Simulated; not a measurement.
# The 2H-WSe2 bilayer (2H stacking) between two gates, part 2 of 2

Wanted: Fermi level and gate voltage of the 2H-WSe2 bilayer (2H stacking) as it is charged.

Plane-wave DFT, PBE-D3(BJ), built-in PAW (set soft_1); PAW set soft_1 (the session's first sound run).

So far. Step 10 (Gated layer, added electrons -6×10¹³ per cm²): Against the uncharged case this takes -2.86 V.

## 11. Gated layer, added electrons -10×10¹³ per cm²

The input, input.yaml:

```yaml
crystal:
  lattice:
    - [3.2822329763, 0.0, 0.0]
    - [-1.6411164882, 2.8424971386, 0.0]
    - [0.0, 0.0, 50.3713777187]
  atoms:
    - { symbol: Se, position: [0.3333333333, 0.6666666667, 0.4030066462] }
    - { symbol: W, position: [0.0, 0.0, 0.4364588477] }
    - { symbol: Se, position: [0.3333333333, 0.6666666667, 0.4698970664] }
    - { symbol: Se, position: [0.0, 0.0, 0.5301029336] }
    - { symbol: W, position: [0.3333333333, 0.6666666667, 0.5635411523] }
    - { symbol: Se, position: [0.0, 0.0, 0.5969933538] }
  periodic: [true, true, false]
  symmetry: { detect: true }
total_charge: 0.093298
kpoints:
  mp_grid: { grid: [48, 48, 1] }
  band_path:
    path: [[0, 0, 0], [0.5, 0, 0], [0.33333333, 0.33333333, 0], [0, 0, 0]]
    npoints: 16
hamiltonian:
  xc: pbe
  dispersion: d3bj
  pseudopotentials: { kind: paw, paw: { folder: soft_1 } }
scf:
  occupations: { method: fermi_dirac, width: 0.02585 }
  convergence: { dr2_threshold: 1.0e-10 }
output:
  forces: true
  eigenvalues: true
  dos: { projected: true, e_range: [-3, 3], de: 0.01 }
  write_potential: true
  write_density: true
  volumetric_format: npy
  elf: true
external_charges:
  - { charge: 0, barrier: 10, axis: 3, height: 33.571, sigma: 0.25 }
  - { charge: -0.046649, axis: 3, height: 35.071, sigma: 0.5 }
  - { charge: 0, barrier: 10, axis: 3, height: 16.8, sigma: 0.25 }
  - { charge: -0.046649, axis: 3, height: 15.3, sigma: 0.5 }
```

The run is started by

```console
$ dft run input.yaml --threads 4 --pin off --max-ram 16384MiB --backend cpu --events-out ev --progress --plain --runs-dir out
```

Run time: 5.6 min. Hardware: 4 threads of Arm Neoverse V1, shared host; peak memory 3.5 GiB.

The density of states has structure finer than the step of the table below, so its rows give means over 0.2 eV, whole bins alone (the curve runs from -3 to 1.99 eV). Peaks (eV: height): -2.98: 6.95, -2.34: 6.98, -2.26: 8.93, -2.02: 9.29, -1.80: 9.24, -0.92: 5.27, -0.77: 8.51.

Density of states against energy, zero at the Fermi level; means over each step:

energy (eV), density of states (states/eV a cell) and a bar:
```
     -2.8       3.95 ###############
     -2.6       2.95 ###########
     -2.4       3.55 ##############
     -2.2       6.51 #########################
     -2.0       7.84 ##############################
     -1.8       7.23 ############################
     -1.6       5.25 ####################
     -1.4       4.62 ##################
     -1.2       3.90 ###############
     -1.0       3.92 ###############
     -0.8       6.33 ########################
     -0.6       5.76 ######################
     -0.4       2.83 ###########
     -0.2       1.68 ######
      0.0       0.82 ###
      0.2       0.10 
      0.4       0.00 
      0.6       0.00 
      0.8       0.00 
      1.0       0.00 
      1.2       0.00 
      1.4       0.26 #
      1.6       1.53 ######
      1.8       2.97 ###########
```

Against the uncharged case this takes -4.35 V.

## 12. The series together

This step: plane-wave DFT, PBE-D3(BJ), built-in PAW (set soft_1); charging by gates; PAW set soft_1.

The potential behind each gate is read from every run and counted from the uncharged case.

Voltage on the gate against the layer's Fermi level, from the uncharged case, mean of the two gates. The gate voltage by added electrons:

```tsv
added electrons (10¹³ per cm²)	gate voltage (V)
-10.00	-4.35
-6.00	-2.86
-3.00	-1.74
-1.00	-0.981
0.00	0
1.00	0.966
3.00	1.69
6.00	2.75
10.00	4.14
```

Charge step over voltage step between neighbouring densities. The total capacitance by added electrons:

```tsv
added electrons (10¹³ per cm²)	total capacitance (µF/cm²)
-8.00	4.31
-4.50	4.29
-2.00	4.20
-0.50	1.63
0.50	1.66
2.00	4.40
4.50	4.54
8.00	4.63
```

By hand: 10¹³ electrons per cm² are 0.001 e/Å², which by Gauss's law end a field of 0.181 V/Å. At 10×10¹³ holes per cm², shared by two gates, the field towards a gate is 0.905 V/Å, which over the 5 Å from the outer atoms would drop 4.52 V; the run needs 4.35 V.

## 13. A changed input: hamiltonian.dispersion = "d3bjatm"

This step: plane-wave DFT, PBE-D3(BJ), built-in PAW (set soft_1), but for the change named below.

A run with a changed input: it repeats the earlier run at 1 × 10¹³ added electrons per cm² with hamiltonian.dispersion from d3bj to d3bjatm.

input.yaml, the sections that differ from step 11:

```yaml
total_charge: -0.00933
kpoints:
  mp_grid: { grid: [48, 48, 1] }
hamiltonian:
  xc: pbe
  dispersion: d3bjatm
  pseudopotentials: { kind: paw, paw: { folder: soft_1 } }
output:
  forces: true
  eigenvalues: true
  write_potential: true
  write_density: true
  volumetric_format: npy
external_charges:
  - { charge: 0, barrier: 10, axis: 3, height: 33.571, sigma: 0.25 }
  - { charge: 0.004665, axis: 3, height: 35.071, sigma: 0.5 }
  - { charge: 0, barrier: 10, axis: 3, height: 16.8, sigma: 0.25 }
  - { charge: 0.004665, axis: 3, height: 15.3, sigma: 0.5 }
# crystal, scf: as in step 11
```

Elapsed: 5 min, on 4 threads; peak memory 3.5 GiB; 20 min of CPU time.

This step gave:

- energy at zero smearing: -42653.7961 eV
- potential beyond the upper barrier and gate, less the barrier, from the Fermi level: 3.299 eV

```tsv
quantity	this run	earlier run	difference
potential beyond the upper barrier and gate, less the barrier, from the Fermi level (eV)	3.299	3.299	0
```

Nothing in the table moves by 0.01 in its unit.

## 14. The same run with other settings

This step: plane-wave DFT, PBE-D3(BJ), built-in PAW (set soft_1).

Another changed input: it repeats the earlier run at 1 × 10¹³ added electrons per cm² with scf.occupations.width from 0.02585 removed and scf.occupations.method from fermi_dirac to tetrahedron.

input.yaml: that of step 13 with these lines changed.

```diff
@@ -19,6 +19,6 @@
   xc: pbe
-  dispersion: d3bjatm
+  dispersion: d3bj
   pseudopotentials: { kind: paw, paw: { folder: soft_1 } }
 scf:
-  occupations: { method: fermi_dirac, width: 0.02585 }
+  occupations: { method: tetrahedron }
   convergence: { dr2_threshold: 1.0e-10 }
```

The job ended after 5.3 min (4 threads; peak memory 3.4 GiB).

Numbers from this step:

```
potential beyond the upper barrier and gate, less the barrier, from the Fermi level : 3.258 eV
```

```tsv
quantity	this run	earlier run	difference
potential beyond the upper barrier and gate, less the barrier, from the Fermi level (eV)	3.258	3.299	-0.040
```

It moves by -0.0402 eV.

## 15. Outcome

```
gap with uncharged gates                    : 1.27 eV
gate voltage at 10×10¹³ holes per cm²       : -4.35 V
gate voltage at 10×10¹³ electrons per cm²   : +4.14 V
total capacitance near 8×10¹³ holes per cm² : 4.31 µF/cm²
```

Putting 10×10¹³ holes per cm² on the layer takes -4.35 V on the gates; how far the Fermi level moves against the bands is taken for single layers without spin and with an even electron count alone. Between the first holes and the first electrons the voltage runs over 1.95 V: the drop across the plates for that charge, plus the way of the Fermi level through the region of the 1.27 eV gap. The zero of the voltage lies where the smearing puts the uncharged Fermi level. Plates 5 Å apart on both sides would give 3.54 µF/cm² in vacuum; the computed total runs from 1.6 to 4.63 µF/cm². A value over that of the plates means that the screening charge has its centre outside the outer atoms; a low density of states works the other way. Few carriers sample few k-points, so the slopes at the lowest densities depend on the mesh and on the temperature. The gates are charged sheets behind model barriers, not atoms. Spin-orbit coupling is left out, which matters for the bands of elements this heavy.

[Logs are printed without paths, hosts, clocks, repeated set-up lines and the standing remarks that a program may print on its own settings, such as how far it seeks lower states.]

[Hosts, paths, dates, database ids (printed as entryN), source tags and the programs' standing remarks are cut or masked in the printed files.]

[Maps of the electrostatic potential energy from the program leave out the sawtooth potential of an applied field or a dipole correction, so their vacuum need not be flat; planar profiles and work functions include it.]

[The density of states shown here was stored with 400 of the rows of the run's finer table, so its peaks can read low, often by over a quarter, or be missed, and its means over a window can be off by a tenth or more.]
